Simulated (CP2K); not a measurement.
# Core excitations of chlorobenzene, part 3 of 3

Aim: the absorption lines of gas-phase chlorobenzene (C K edge), atom by atom, and how they depend on functional, basis and the core-level correction.

CP2K 2026.2; core excitations of chlorobenzene by linear-response TDDFT with core-valence separation.

So far. Step 5 (Another functional, C K edge): Against PBEh(45%) in aug-pc-1, the leading lines move by +3.98 eV (C2, to 286.53), +4.00 eV (C3, to 285.23), +3.96 eV (C4, to 285.14) and +3.98 eV (C5, to 285.16); the strength of C2's goes from 0.0580 to 0.0669. Step 6 (GW2X on another functional, C K edge): The closing ENERGY line (-689.547 Ha) differs from the SCF total energy (-691.467 Ha); it is printed after the GW2X step and isn't used here.

### Step 6. GW2X on another functional, C K edge (continued)

Level of this step: core excitations by linear-response TDDFT with core-valence separation, all-electron GAPW, PBEh(60%), GW2X correction of the core level (CP2K).

Against PBEh(45%) in aug-pc-1, the leading lines move by +3.34 eV (C2, to 285.89), +3.87 eV (C3, to 285.10), +3.92 eV (C4, to 285.10) and +3.96 eV (C5, to 285.14).

```
atom  GW2X shift (eV)  core ionisation energy (eV)  leading line (eV)  term value (eV)
  C2            -0.63                       292.66             285.89             6.77
  C3            -0.13                       291.71             285.10             6.61
  C4            -0.04                       291.78             285.10             6.68
  C5            -0.03                       291.70             285.14             6.56
```

### Step 7. Another basis, C K edge

Changed: basis from aug-pc-1 to pc-1.

Input file run.inp:

```
&GLOBAL
  PROJECT mol
  RUN_TYPE ENERGY
  PRINT_LEVEL LOW
  PREFERRED_DIAG_LIBRARY SCALAPACK
&END GLOBAL
&FORCE_EVAL
  &DFT
    BASIS_SET_FILE_NAME EMSL_BASIS_SETS
    POTENTIAL_FILE_NAME POTENTIAL
    AUTO_BASIS RI_XAS MEDIUM
    CHARGE 0
    &MGRID
      CUTOFF 300
      REL_CUTOFF 50
      NGRIDS 5
    &END MGRID
    &QS
      METHOD GAPW
    &END QS
    &POISSON
      PERIODIC NONE
      PSOLVER WAVELET
    &END POISSON
    &SCF
      SCF_GUESS ATOMIC
      EPS_SCF 1.0E-07
      MAX_SCF 60
    &END SCF
    &XC
      &XC_FUNCTIONAL
        &HYB_GGA_XC_PBEH
          _BETA 0.45
        &END HYB_GGA_XC_PBEH
      &END XC_FUNCTIONAL
      &HF
        FRACTION 0.45
        &MEMORY
          MAX_MEMORY 6000
        &END MEMORY
      &END HF
    &END XC
    &XAS_TDP
      &DONOR_STATES
        DEFINE_EXCITED BY_INDEX
        ATOM_LIST 2 3 4 5
        STATE_TYPES 1s 1s 1s 1s
        N_SEARCH 11
        LOCALIZE
      &END DONOR_STATES
      TAMM_DANCOFF T
      N_EXCITED 30
      GRID C 150 200
      &KERNEL
        RI_REGION 3
        &XC_FUNCTIONAL
          &HYB_GGA_XC_PBEH
            _BETA 0.45
          &END HYB_GGA_XC_PBEH
        &END XC_FUNCTIONAL
        &EXACT_EXCHANGE
          FRACTION 0.45
        &END EXACT_EXCHANGE
      &END KERNEL
    &END XAS_TDP
    &LOCALIZE
    &END LOCALIZE
  &END DFT
  &SUBSYS
    &CELL
      ABC 14 14 14
      PERIODIC NONE
    &END CELL
    &TOPOLOGY
      &CENTER_COORDINATES
      &END CENTER_COORDINATES
    &END TOPOLOGY
    &COORD
      Cl    3.068373    0.222845   -0.001579
      C     1.325907    0.095584   -0.000651
      C     0.554478    1.260918    0.011775
      C    -0.838628    1.152110    0.012306
      C    -1.451445   -0.104684    0.000722
      C    -0.663834   -1.260335   -0.011669
      C     0.730553   -1.168508   -0.012189
      H     1.040531    2.234863    0.021679
      H    -1.446066    2.057153    0.023015
      H    -2.538059   -0.184155    0.001212
      H    -1.134016   -2.243750   -0.021748
      H     1.352205   -2.062041   -0.022872
    &END COORD
    &KIND Cl
      BASIS_SET pc-1
      POTENTIAL ALL
    &END KIND
    &KIND C
      BASIS_SET pc-1
      POTENTIAL ALL
    &END KIND
    &KIND H
      BASIS_SET pc-1
      POTENTIAL ALL
    &END KIND
  &END SUBSYS
&END FORCE_EVAL
```

Command:

```sh
> OMP_NUM_THREADS=4 cp2k.psmp -i run.inp -o run.out
```

Numbers of over 12 decimals in the logs are rounded to 6 here.

What it wrote:

```text
 [... SCF ...]
 Total energy:                                              -691.415763
 [...]
  # Start of calculations for donor state of type 1s for atom   3 of kind C
    The following localized MO(s) have been associated with the donor state(s)
    based on the overlap with the components of a minimal STO basis:
                                             Spin   MO index     overlap(sum)
                                                1          4          0.99678
[...]
Mulliken population analysis retricted to the associated MO(s) yields:
                                                  Spin  MO index     charge
                                                     1         7      0.997
    Calculations done:
    First singlet XAS excitation energy (eV):                281.093415
  !===========================================================================!
  !     End of TDDFPT driven X-rays absorption spectroscopy calculations      !
  !===========================================================================!
 ENERGY| Total FORCE_EVAL ( QS ) energy [hartree]           -691.415763
```

It took 47 s on 4 threads of Arm Neoverse V1, shared host; peak memory 1.8 GiB; 1.8 min of CPU time.

Against PBEh(45%) in aug-pc-1, the leading lines move by -0.12 eV (C2, to 282.43), -0.07 eV (C3, to 281.16), -0.09 eV (C4, to 281.09) and -0.09 eV (C5, to 281.09). The next line of C2 over the strength cut lies 1.35 eV higher, against 1.28.

```
                             atom  energy (eV)  states  strength, one atom
        C2 (bonded to 2 C and Cl)       282.43       1              0.0590
                                        283.78       1              0.0571
                                        287.83       1              0.0024
                                        289.08       1              0.0098
C3 (bonded to 2 C and H), 2 alike       281.16       1              0.0543
                                        284.47       1              0.0154
                                        286.07       1              0.0071
                                        286.91       1              0.0048
C4 (bonded to 2 C and H), 2 alike       281.09       1              0.0559
                                        284.73       1              0.0166
                                        286.19       1              0.0111
                                        287.44       1              0.0037
         C5 (bonded to 2 C and H)       281.09       1              0.0548
                                        284.70       1              0.0180
                                        286.17       1              0.0070
                                        287.51       1              0.0102
```

### Step 8. The C K edge level by level

```
           level  exact exchange (%)  C2 (eV)  C3 (eV)  C4 (eV)  C5 (eV)
       PBEh(45%)                  45   282.55   281.23   281.18   281.18
       PBEh(60%)                  60   286.53   285.23   285.14   285.16
PBEh(45%) + GW2X                  45   287.32   286.50   286.53   286.55
PBEh(60%) + GW2X                  60   285.89   285.10   285.10   285.14
```

Leading lines.

### Step 9. What came out

| Quantity | Value |
| --- | --- |
| C 1s ionisation energy, PBEh(45%) + GW2X | C2 292.48, C3 291.56, C4 291.62 and C5 291.54 eV |
| C K edge, leading lines, PBEh(45%) + GW2X | C2 287.32 eV, C3 286.50 eV, C4 286.53 eV and C5 286.55 eV |

What this shows: With GW2X the ionisation energy of C2 follows the functional less (292.48 and 292.66 eV) than the term value does (5.16 and 6.77 eV). At the C K edge the leading line of C2 moves from 282.6 eV (PBEh(45%)) to 286.5 eV (PBEh(60%)); with GW2X it lies at 287.3 eV (PBEh(45%)) and 285.9 eV (PBEh(60%)). At PBEh(45%) + GW2X the leading lines run from C3 (bonded to 2 C and H) to C2 (bonded to 2 C and Cl) over 0.82 eV. Lines are vertical, at one geometry, with no vibrational structure. GW2X ionisation energies and lines can be off by 1 to 2 eV either way, and a good line position may hide errors that cancel. These values hold no scalar relativity, about 0.1 eV for C 1s. Rydberg lines, and the discretised continuum above threshold, depend on the basis and the box.

[Banner, clock and machine lines of the logs are left out without a mark of their own.]

[Logs are printed without paths, hosts, clocks, repeated set-up lines and the standing remarks that a program may print on its own settings, such as how far it seeks lower states.]

[Hosts, paths, dates, database ids (printed as entryN), source tags and the programs' standing remarks are cut or masked in the printed files.]
